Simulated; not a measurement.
# Calculated records

## BN(111) slab, H on both faces (250 atoms): geometry optimisation

The cell holds 250 atoms: 100 B, 100 N and 50 H. Cell: a = 12.784 Å, b = 12.784 Å, c = 20.995 Å, α = 90.0°, β = 90.0°, γ = 60.0°. It derives from BN (zinc-blende). zinc-blende BN (a = 3.616 A), (111) slab of 8 atomic planes, 5 x 5 surface cells, H on the broken bonds of both faces, 12 A of vacuum; displaced by a Gaussian of 0.02 A; then relaxed. Regions: slab, 200 atoms (100 B and 100 N); hydrogen, 50 atoms (50 H). Vacuum lies along c.

| Property | Result |
| --- | --- |
| method | Kohn-Sham DFT, PBE, PAW (set soft_2), plane waves |
| program | unnamed code |
| settings of one run | cutoff 420 eV, 1×1×1 k-mesh, Fermi-Dirac occupations, smearing width 0.025 eV, threads 4, repeats 1×1×1 |
| cost | 3 runs, 11 min in all on 4 threads of Arm Neoverse V2, shared host (the runs of this entry) |
| notes | One k-point samples the zone, so gaps and level spacings can miss the band edges. The program’s warnings: near symmetry operation missed by atoms and xc potential rough in thin density. |
| energy change in the relaxation | -34.39 meV/atom |
| r.m.s. displacement | 0.042 Å |
| largest displacement | 0.102 Å |
| free energy per atom | -219.9877 eV/atom |
| r.m.s. force component | 0.00151 eV/Å |
| spacing of highest filled and lowest empty level | 0.334 eV |
| wall time of the 3 DFT runs | 11 min |

Relaxation lowers the energy by 34.4 meV/atom and moves atoms by 0.042 Å r.m.s.; the r.m.s. force component goes from 1.1 to 0.0015 eV/Å. By the final cutoffs no bond was broken or made. The r.m.s. move is of the size of the random displacements put into the start (0.035 Å r.m.s. in three dimensions). First to last step the energy falls by 8.597 eV; the largest move, 0.10 Å, is that of N96. Judged within 0.08 Å, the space group went from P1 to P3m1.

[Hosts, paths, dates, database ids (printed as entryN), source tags and the programs' standing remarks are cut or masked in the printed files.]
